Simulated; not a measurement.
Entries from a set of simulations; values are calculated unless marked as measured.

### Simulated STM of Al(332)

The cell holds 21 atoms: 21 Al. Cell: a = 2.864 Å, b = 13.432 Å, c = 25.635 Å, α = 90.0°, β = 90.0°, γ = 90.0°. Vacuum lies along c.

```yaml
method: plane-wave DFT, PBE, built-in PAW; Tersoff-Hamann images (and 2 further levels or steps)
program: unnamed code
settings_of_one_run: cutoff 420 eV, 20×6×1 k-mesh, Fermi-Dirac occupations, smearing width 0.05 eV, surface Al(332), biases (-0.3, -1, -2, 0.3, 1, 2) V, heights (3.5) Å
cost: 4 runs, 40 min in all on 2 threads of Arm Neoverse N1, shared host (the runs of this entry)
notes: The program’s warnings: xc potential rough in thin density. The in-plane cell was held at the value typed in, not relaxed.
work_function: 4.00 eV
filled_states_sample_bias_minus_0p3_v_setpoint_the_mean_density_at_3p5_a: corrugation 1.4 Å, highest over Al
filled_states_sample_bias_minus_1_v_setpoint_the_mean_density_at_3p5_a: corrugation 1.5 Å, highest over Al
filled_states_sample_bias_minus_2_v_setpoint_the_mean_density_at_3p5_a: corrugation 1.5 Å, highest over Al
empty_states_sample_bias_plus_0p3_v_setpoint_the_mean_density_at_3p5_a: corrugation 1.5 Å, highest 0.9 Å off the nearest upper atom (Al)
empty_states_sample_bias_plus_1_v_setpoint_the_mean_density_at_3p5_a: corrugation 1.4 Å, highest over Al
empty_states_sample_bias_plus_2_v_setpoint_the_mean_density_at_3p5_a: corrugation 1.5 Å, highest over Al
```

The bright spots lie over Al in the filled states and over a point to the side of Al or, by bias and height, over Al in the empty states, with corrugations from 1.4 to 1.5 Å. Between 3 and 5 Å the density falls as exp(−2κz) with κ from 0.99 to 1.17 Å⁻¹, so the current drops by a factor of 7.2 to 10 per ångström.

[Logs are printed without paths, hosts, clocks, repeated set-up lines and the standing remarks that a program may print on its own settings, such as how far it seeks lower states.]

[Hosts, paths, dates, database ids (printed as entryN), source tags and the programs' standing remarks are cut or masked in the printed files.]
